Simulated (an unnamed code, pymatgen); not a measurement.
## Powder pattern of Al₃C

Space group P6_322 (no. 182), a = 5.1217 Å, c = 4.6319 Å.

| site | atom | x | y | z |
| --- | --- | --- | --- | --- |
| 6g | Al | 0 | 0.3249 | 1/2 |
| 2c | C | 2/3 | 1/3 | 3/4 |

A made-up structure: cell and coordinates come from a r2SCAN relaxation of a made-up starting structure.

Q: Which lines appear with Co Kα (mean) X-rays, λ = 1.79026 Å between 10° and 90°, and how strong are they (lines of intensity 1 or more; isotropic B of 0.97 Å² (Al) and 1.04 Å² (C))?

```
2θ (°)   d (Å)      I  hkl
32.451  3.2036    6.1  101
40.919  2.5609   14.0  110
45.474  2.3160   19.1  002
47.082  2.2411  100.0  111
62.815  1.7177   19.5  112
69.198  1.5764    1.1  211
74.519  1.4785   18.5  300
85.216  1.3222   16.0  113
88.707  1.2804    1.6  220
```

The strongest lines are 111 at 47.08°, 112 at 62.81° and 002 at 45.47°. Calculated with pymatgen: kinematic powder X-ray diffraction, neutral independent atoms without anomalous dispersion, Lorentz-polarisation factor of an unpolarised beam without monochromator.

Intensity goes as |F|² × multiplicity × Lorentz-polarisation factor, with F = Σ f exp(−B s²) × Σ exp 2πi(hx + ky + lz) over the elements, s = sin θ/λ (f in electrons):

| hkl | s (Å⁻¹) | Al: f·T × phase sum | C: f·T × phase sum | abs F | m | LP | I |
| --- | --- | --- | --- | --- | --- | --- | --- |
| 111 | 0.223 | 8.39 × (0.00-5.18i) | 3.10 × (0.00) | 43.5 | 12 | 10.0 | 100.0 |
| 113 | 0.378 | 6.14 × (0.00-5.18i) | 1.75 × (0.00) | 31.8 | 12 | 3.0 | 16.0 |
| 220 | 0.391 | 5.97 × (-2.97) | 1.69 × (2.00) | 14.4 | 6 | 2.9 | 1.6 |

For 111, |F| is 77 % of what all atoms in phase would give; for 220 it is 37 %.

Run times and hardware (Al3C), all on 4 threads of AMD EPYC 9B45 (Zen 5), shared host:

| program | run | level | atoms | k-mesh | cutoff | wall time |
| --- | --- | --- | --- | --- | --- | --- |
| pymatgen | X-ray powder pattern | – | – | – | – | 0.91 s |
| unnamed code | cell relaxation | r2SCAN | 8 | 6×6×6 | 500 eV | 8.4 s |

[Logs are printed without paths, hosts, clocks, repeated set-up lines and the standing remarks that a program may print on its own settings, such as how far it seeks lower states.]

[A formula made up here can match a known compound.]
